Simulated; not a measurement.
# Sensitivity of the G0W0 gap of SnTe (puckered monolayer (GeS type))

A base run on SnTe (puckered monolayer (GeS type)), then changed inputs.

Calculated with an electronic-structure code; G0W0 on PBE, plane waves, PAW.

Report form: the programs' logs are mostly left out.

In doubt: GW ran without a cut-off Coulomb interaction for the vacuum (step 4), so the values of those runs are not to be relied on.

## (1) The structure

The cell holds 4 atoms: 2 Sn and 2 Te. Its edges and angles: a = 4.559 Å, b = 4.562 Å, c = 29.500 Å, α = 90.0°, β = 90.0°, γ = 90.0°. Vacuum lies along c.

The structure was relaxed with PBE. The runs that relaxed it are not among those shown. Spin-orbit coupling is left out unless a step names it. The default PAW set here is soft_2. Its files were made with PBE. The Coulomb interaction is cut off across the vacuum.

## (2) The base run: 4×4×1 mesh, 747 empty bands, screening to 66 eV

G0W0 replaces the xc potential by the self-energy, built once from these orbitals. Only a window of levels is corrected, while the sums run over the empty bands that the input names.

Contents of input.yaml:

```yaml
crystal:
  lattice:
    - [4.5594486497, 0.0, 0.0]
    - [0.0, 4.5616783254, 0.0]
    - [0.0, 0.0, 29.5]
  atoms:
    - { symbol: Sn, position: [0.0553144511, 0.0, 0.5452180727] }
    - { symbol: Te, position: [0.5446855489, 0.5, 0.5535172982] }
    - { symbol: Sn, position: [0.5553144511, 0.5, 0.4547819273] }
    - { symbol: Te, position: [0.0446855489, 0.0, 0.4464827018] }
  periodic: [true, true, false]
kpoints:
  mp_grid: { grid: [4, 4, 1] }
hamiltonian:
  xc: pbe
scf:
  occupations: { method: fixed }
gw:
  n_empty_bands: 747
  ecut_chi: 66.0
  qp_bands: [v2, c2]
  qp_kpoints: band_edges
  screening: { model: contour_deformation }
```

Command:

```
$ dft run input.yaml --threads 3 --pin off --max-ram 92160MiB --backend cuda --events-out ev --progress --plain --runs-dir out --devices 1 --max-vram 13GiB
```

The job ended after 46 s (1 × NVIDIA H100 80GB HBM3 (shared by 6 runs) with 3 threads of AMD EPYC 7R13 (Zen 3), shared host; peak memory 3.4 GiB).

Numbers from this step:

| Item | Value |
| --- | --- |
| bands summed | 777 |
| plane waves in the screening matrix | 731 |
| q-points in the mesh | 16 |
| G0W0 gap on the mesh | 1.843 eV |
| k of the valence top | 0.25, 0.25, 0 |
| k of the conduction bottom | 0, -0.5, 0 |
| starting gap on the mesh | 1.476 eV |
| Z at the valence top | 0.6907 |
| Z at the conduction bottom | 0.6948 |
| least direct G0W0 gap on the computed points | 1.851 eV |

The gap on the mesh goes from 1.48 eV to 1.84 eV, a correction of +0.37 eV. Between the two edge states, bare exchange in place of the xc potential would open the gap by 4.12 eV, and correlation takes back 3.76 eV.

## (3) Variant: taller cell

The cell differs from the one that the last finished run ended in (c 29.500 → 41.500 Å).

Contents of input.yaml:

```yaml
crystal:
  lattice:
    - [4.5594486497, 0.0, 0.0]
    - [0.0, 4.5616783254, 0.0]
    - [0.0, 0.0, 41.5]
  atoms:
    - { symbol: Sn, position: [0.0553144511, 0.0, 0.5321429674] }
    - { symbol: Te, position: [0.5446855489, 0.5, 0.5380424168] }
    - { symbol: Sn, position: [0.5553144511, 0.5, 0.4678570326] }
    - { symbol: Te, position: [0.0446855489, 0.0, 0.4619575832] }
  periodic: [true, true, false]
kpoints:
  mp_grid: { grid: [4, 4, 1] }
hamiltonian:
  xc: pbe
scf:
  occupations: { method: fixed }
gw:
  n_empty_bands: 1050
  ecut_chi: 66.0
  qp_bands: [v2, c2]
  qp_kpoints: band_edges
  screening: { model: contour_deformation }
```

Elapsed: 84 s, on 1 × NVIDIA H100 80GB HBM3 (shared by 6 runs) with 3 threads; peak memory 5.4 GiB; 1.8 min of CPU time.

The G0W0 gap on the mesh is 1.843 eV.

Against the base:

```
        setting  base  variant
    empty bands   747     1050
cell height (Å)  29.5     41.5
```

```
                                    quantity  variant   base
                    starting gap on the mesh    1.475  1.476
                        G0W0 gap on the mesh    1.843  1.843
least direct G0W0 gap on the computed points    1.852  1.851
                        Z at the valence top    0.691  0.691
                  Z at the conduction bottom    0.695  0.695
```

## (4) Variant: repeated sheets, Coulomb interaction not cut

The cell differs from the one that the last finished run ended in (c 41.500 → 27.200 Å).

Contents of input.yaml:

```yaml
crystal:
  lattice:
    - [4.5594486497, 0.0, 0.0]
    - [0.0, 4.5616783254, 0.0]
    - [0.0, 0.0, 27.2]
  atoms:
    - { symbol: Sn, position: [0.0553144511, 0.0, 0.5490416598] }
    - { symbol: Te, position: [0.5446855489, 0.5, 0.5580426579] }
    - { symbol: Sn, position: [0.5553144511, 0.5, 0.4509583402] }
    - { symbol: Te, position: [0.0446855489, 0.0, 0.4419573421] }
  periodic: [true, true, true]
kpoints:
  mp_grid: { grid: [4, 4, 1] }
hamiltonian:
  xc: pbe
scf:
  occupations: { method: fixed }
gw:
  n_empty_bands: 688
  ecut_chi: 66.0
  qp_bands: [v2, c2]
  qp_kpoints: band_edges
  screening: { model: contour_deformation }
```

Run time: 58 s. Hardware: 1 × NVIDIA H100 80GB HBM3 (shared by 6 runs) with 3 threads; peak memory 3 GiB; 86 s of CPU time.

Against the base:

```
        setting               base  variant
    empty bands                747      688
cell height (Å)               29.5     27.2
Coulomb cut-off  across the vacuum     none
```

```
                                    quantity  variant   base
                    starting gap on the mesh    1.475  1.476
                        G0W0 gap on the mesh    1.812  1.843
least direct G0W0 gap on the computed points    1.827  1.851
                        Z at the valence top    0.694  0.691
                  Z at the conduction bottom    0.697  0.695
```

## (5) What came out

```
base                                         : 1.84 eV, 46 s
taller cell                                  : 1.84 eV, 84 s
repeated sheets, Coulomb interaction not cut : 1.81 eV, 58 s
```

In words: Taller cell: the gap moves by +0.0004 eV. The variant differs from the base in empty bands and cell height together, so the change can't be laid to one of them. Repeated sheets, Coulomb interaction not cut: the gap moves by −0.03 eV; such settings are too crude to quote. The variant differs from the base in empty bands, cell height and Coulomb cut-off together, so the change can't be laid to one of them. All runs here use a coarse mesh and modest cutoffs; they test settings and are not final values. The mesh in the plane is coarse for a sheet; gap and any exciton binding can still move on denser ones. The many-body steps are scalar-relativistic: spin-orbit coupling is not in them.

[Paths, hosts, dates, memory and timing lines, banners, echoed tables and standing remarks are left out of the program output.]

[Logs are printed without paths, hosts, clocks, repeated set-up lines and the standing remarks that a program may print on its own settings, such as how far it seeks lower states.]

[Runs of the session that timed out or met a known fault of the program may be left out.]

[Cells called generated may have been cut or substituted from an entry of the Crystallography Open Database or the Materials Project.]

[Hosts, paths, dates, database ids (printed as entryN), source tags and the programs' standing remarks are cut or masked in the printed files.]
